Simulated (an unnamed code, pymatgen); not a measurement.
**Indexing a powder pattern**

Radiation: neutrons of λ = 1.5402 Å. One phase. Its formula is NbRhC2.

Calculated pattern (pymatgen): kinematic powder neutron diffraction, constant wavelength, bound coherent scattering lengths of natural elements, Lorentz factor 1/(sin² θ cos θ), nuclear scattering alone, no thermal factor. In this Laue class inequivalent planes fall at the same angle; a line is named by one strong member, which may differ between radiations. Listed are all lines between 0° and 90°, the first 14.

```
2θ (°)      I
32.689    0.5
41.717  100.0
46.422    1.1
57.052   59.5
57.516    0.2
60.918    0.5
63.776   49.1
67.326    0.2
73.123   41.6
76.514    0.5
85.047   11.2
85.358    0.1
85.398    0.4
88.284    2.0
```

Q: What are the crystal system, the lattice parameters and the possible space groups?

A cell with hexagonal axes accounts for every line: 1/d² = 4(h² + hk + k²)/(3a²) + l²/c². Least squares over the listed lines gives 4/(3a²) = 0.128185 and 1/c² = 0.005349 Å⁻².

| 2θ (°) | 1/d² obs | hkl | 1/d² calc |
| --- | --- | --- | --- |
| 32.689 | 0.13353 | 101 | 0.13353 |
| 41.717 | 0.21377 | 104 | 0.21377 |
| 46.422 | 0.26191 | 015 | 0.26192 |
| 57.052 | 0.38455 | 110 | 0.38456 |
| 57.516 | 0.39030 | 107 | 0.39030 |
| 60.918 | 0.43330 | 009 | 0.43329 |
| 63.776 | 0.47055 | 018 | 0.47054 |
| 67.326 | 0.51809 | 021 | 0.51809 |
| 73.123 | 0.59833 | 024 | 0.59833 |
| 76.514 | 0.64648 | 205 | 0.64647 |
| 85.047 | 0.77030 | 0 0 12 | 0.77030 |
| 85.358 | 0.77486 | 027 | 0.77486 |
| 85.398 | 0.77545 | 0 1 11 | 0.77545 |
| 88.284 | 0.81785 | 119 | 0.81785 |

Cell: a = 3.2252 Å, c = 13.6726 Å; volume 123.2 Å³.

All indices obey -h+k+l=3n, so the lattice is rhombohedrally centred (R). The space group sets no further condition on zones or rows. Absences alone leave R3, R-3, R32, R3m and R-3m; intensities must choose among them.

In the model, 3 formula units of NbRhC2 fill the cell, 10.3 Å³ a site, density 8.89 g/cm³.

The structure behind the pattern is NbRhC2 in R-3m (no. 166):

| site | atom | x | y | z |
| --- | --- | --- | --- | --- |
| 3b | Rh | 2/3 | 1/3 | 5/6 |
| 3a | Nb | 0 | 0 | 0 |
| 6c | C | 1/3 | 2/3 | 0.9123 |

The structure is made up (other elements in a known structure type) and was relaxed with DFT (PBEsol) in that symmetry; it need not be stable.

Measured cost of the runs behind these results (NbRhC2), all on 4 threads of Intel Xeon 6975P-C (Granite Rapids), shared host:

| program | run | level | atoms | k-mesh | cutoff | wall time |
| --- | --- | --- | --- | --- | --- | --- |
| pymatgen | neutron powder pattern | – | – | – | – | 0.96 s |
| unnamed code | cell relaxation | PBEsol | 4 | 10×10×10 | 420 eV | 6.6 s |

[Logs are printed without paths, hosts, clocks, repeated set-up lines and the standing remarks that a program may print on its own settings, such as how far it seeks lower states.]

[A formula made up here can match a known compound.]
